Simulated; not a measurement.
# What other settings do to the phonons of Ca2P (built on the sites of a database entry of Ba2N)

Aim: a phonon run on Ca2P (built on the sites of a database entry of Ba2N) at the usual settings, then tests of other inputs against it.

Main program and level: unnamed code; DFT PBEsol, scalar-relativistic, plane waves, norm-conserving pseudopotentials.

Report form: the programs' logs are mostly left out.

The structure was built from a prototype and need not be the compound's stable phase.

## Step 1: The structure

The structure is trigonal, space group R-3m (No. 166). Conventional cell: a = 4.155 Å, b = 4.155 Å, c = 20.156 Å, α = 90.00°, β = 90.00°, γ = 120.00°. Ca has 3 P at 2.80 Å nearest. P has 6 Ca at 2.80 Å nearest. Farther neighbours are not listed.

## Step 2: Modes at Γ

The cell comes from relaxations at this level that are not shown. The zone centre is the only wavevector solved here; it holds the modes that light can see, as far as symmetry allows. No field response is asked, since the mesh shows no gap.

input.yaml

```yaml
crystal:
  lattice:
    - [2.0777171909, 1.1995688624, 6.7185897912]
    - [-2.0777171909, 1.1995688624, 6.7185897912]
    - [0.0, -2.3991428759, 6.7185888715]
  atoms:
    - { symbol: Ca, position: [0.2615249301, 0.2615249301, 0.2615249301] }
    - { symbol: Ca, position: [0.7384750699, 0.7384750699, 0.7384750699] }
    - { symbol: P, position: [0.0, 0.0, 0.0] }
kpoints:
  mp_grid: { grid: [12, 12, 12] }
hamiltonian:
  xc: pbesol
  pseudopotentials: { kind: nc }
scf:
  occupations: { method: methfessel_paxton, width: 0.2 }
output:
  eigenvalues: true
phonons:
  method: dfpt
```

On the command line:

```console
$ dft run input.yaml --threads 8 --pin off --max-ram 14336MiB --backend cpu --events-out ev --progress --plain --runs-dir out
```

The job ended after 2.9 min (8 threads of Arm Neoverse V2, shared host; peak memory 7.5 GiB; 22 min of CPU time).

Numbers from this step:

- volume per atom: 33.49 Å³
- gap on the k-mesh: 0 eV
- sum-rule residual before enforcement: 1.60e-5 eV/Å²
- point group: -3m
- highest optical mode at the zone centre (no LO-TO term): 257.9 cm⁻¹
- lowest optical zone-centre mode: 157.7 cm⁻¹

Patterns of degenerate modes are one choice out of their space. Modes at Γ, with each element's share of the kinetic energy:

```tsv
mode	frequency (cm⁻¹)	symmetry	Ca %	P %
1	0.0	acoustic	72	28
2	0.0	acoustic	72	28
3	0.0	acoustic	72	28
4	157.7	Eg	100	0
5	157.7	Eg	100	0
6	228.1	A1g	100	0
7	249.9	A2u	28	72
8	257.9	Eu	28	72
9	257.9	Eu	28	72
```

Displacements in mode 4 (157.7 cm⁻¹), the largest set to 1:
```
Ca1  0.00  1.00  0.00
Ca2  0.00 -1.00  0.00
P3   0.00  0.00  0.00
```

Displacements in mode 7 (249.9 cm⁻¹), the largest set to 1:
```
Ca1  0.00  0.00 -0.39
Ca2  0.00  0.00 -0.39
P3   0.00  0.00  1.00
```

Before it was imposed, the acoustic sum rule was missed by 1.6e-5 eV/Å². Small misses are needed for a sound result but don't prove that mesh and cutoff are converged. The lowest optical mode is real, 158 cm⁻¹.

## Step 3: Test: SCF threshold 0.001 eV

The change under test: SCF threshold 0.001 eV. Left out, the threshold of a response run is 1e-10 eV or tighter, since second derivatives need a tighter ground state than energies do; the typed value is looser. Against the base run the input also has a 2×2×2 q mesh and a cap on SCF iterations.

input.yaml, the sections that differ from step 2:

```yaml
scf:
  occupations: { method: methfessel_paxton, width: 0.2 }
  max_iter: 80
  convergence: { dr2_threshold: 0.001 }
phonons:
  method: dfpt
  qmesh: [2, 2, 2]
  temperatures: { t_max: 1000, t_step: 50 }
  qpath:
    path:
      - [[0.0, 0.0, 0.0], [0.5, 0.5, 0.5], [0.81208112, 0.18791888, 0.5]]
      - [[0.5, -0.18791888, 0.18791888], [0.5, 0.0, 0.0], [0.0, 0.0, 0.0], [0.34395944, -0.34395944, 0.0]]
      - [[0.65604056, 0.0, 0.34395944], [0.5, 0.0, 0.5], [0.0, 0.0, 0.0]]
    npoints: 10
# crystal, kpoints, hamiltonian, output: as in step 2
```

It took 12 min on 8 threads; peak memory 7.9 GiB.

Residual by cycle:

cycle, log10 residual and a bar from the least value:
```
        1        0.2 ##############################
        2       -0.1 ############################
        3       -1.0 ######################
        4       -1.8 ##################
        5       -2.9 ###########
        6       -4.1 ####
        7       -4.8
```

The run was cut off at its time limit.

After 7 cycles the residual stands at 1.7e-5.

The program's message: “Warning: RAYON_NUM_THREADS=8 ignore”

The fault put into the input: an SCF threshold too loose for phonons.

## Step 4: Test: symmetry off

The change under test: symmetry off. The result should not change, only the cost.

input.yaml, the sections that differ from step 3:

```yaml
crystal:
  lattice:
    - [2.0777171909, 1.1995688624, 6.7185897912]
    - [-2.0777171909, 1.1995688624, 6.7185897912]
    - [0.0, -2.3991428759, 6.7185888715]
  atoms:
    - { symbol: Ca, position: [0.2615249301, 0.2615249301, 0.2615249301] }
    - { symbol: Ca, position: [0.7384750699, 0.7384750699, 0.7384750699] }
    - { symbol: P, position: [0.0, 0.0, 0.0] }
  symmetry: { detect: false }
scf:
  occupations: { method: methfessel_paxton, width: 0.2 }
phonons:
  method: dfpt
# kpoints, hamiltonian, output: as in step 3
```

Elapsed: 11 min, on 8 threads; peak memory 11 GiB.

The run was cut off at the time limit after its SCF cycle had converged; no result of it is taken.

The program's message: “Warning: RAYON_NUM_THREADS=8 ignore”

## Step 5: Results

```json
{
  "highest optical mode at the zone centre (no LO-TO term), base": "258 cm⁻¹",
  "lowest optical zone-centre mode, base": "158 cm⁻¹"
}
```

What this shows: With SCF threshold 0.001 eV the run was stopped at its time limit after 712 s, which says nothing on the setting. With symmetry off the run was stopped at its time limit after 676 s, which says nothing on the setting. With no gap, or one that is small against the smearing, the frequencies hang on the k mesh and the smearing, most of all near Kohn anomalies. The phonon runs are without spin polarisation, although the cell has an odd electron count. The starting cell was built on a prototype and not taken from a measurement, so the phase need not exist. These are harmonic frequencies at zero temperature: anharmonic shifts, linewidths and thermal expansion are left out.

[Logs are printed without paths, hosts, clocks, repeated set-up lines and the standing remarks that a program may print on its own settings, such as how far it seeks lower states.]

[Hosts, paths, dates, database ids (printed as entryN), source tags and the programs' standing remarks are cut or masked in the printed files.]
